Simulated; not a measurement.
A hypothetical structure for MgCr. Symmetry: Pm-3m, No. 221, cubic system. The conventional cell has a = 3.275 Å, b = 3.275 Å, c = 3.275 Å, α = 90.00°, β = 90.00°, γ = 90.00°. Nearest to Cr lie 8 Mg at 2.84 Å. Nearest to Mg lie 8 Cr at 2.84 Å. Farther neighbours are not listed. The calculation used DFT, PBEsol, plane-wave PAW, files of the set soft_1, scalar-relativistic, ferromagnetic start, cell and ions relaxed at zero pressure; PAW set soft_1 (and 1 further level or step), with cutoff 420 eV, 8×8×8 k-mesh, Fermi-Dirac occupations, smearing width 0.05 eV, collinear spin, PAW set soft 1, starting moments 3 0 μB in one of its runs. The space group, relaxed is Pm-3m, the conventional cell is a = 3.275, b = 3.275, c = 3.275 Å; α = 90.0°, β = 90.0°, γ = 90.0° and the volume per atom is 17.56 Å³ (guess 17.66). The total moment is 3.74 μB in the cell of 2 atoms. It took 2 runs, 4.1 s in all on 4 threads of Intel Xeon 6975P-C (Granite Rapids), shared host (the runs of this entry). MgCr relaxes to Pm-3m with a = 3.275, b = 3.275 and c = 3.275 Å. The guessed volume was near the relaxed one. The run is spin-polarised, with a total moment of 3.74 μB a cell (absolute 3.81). Bands cross the Fermi level, so it is a metal or semimetal at this level.

[Hosts, paths, dates, database ids (printed as entryN), source tags and the programs' standing remarks are cut or masked in the printed files.]
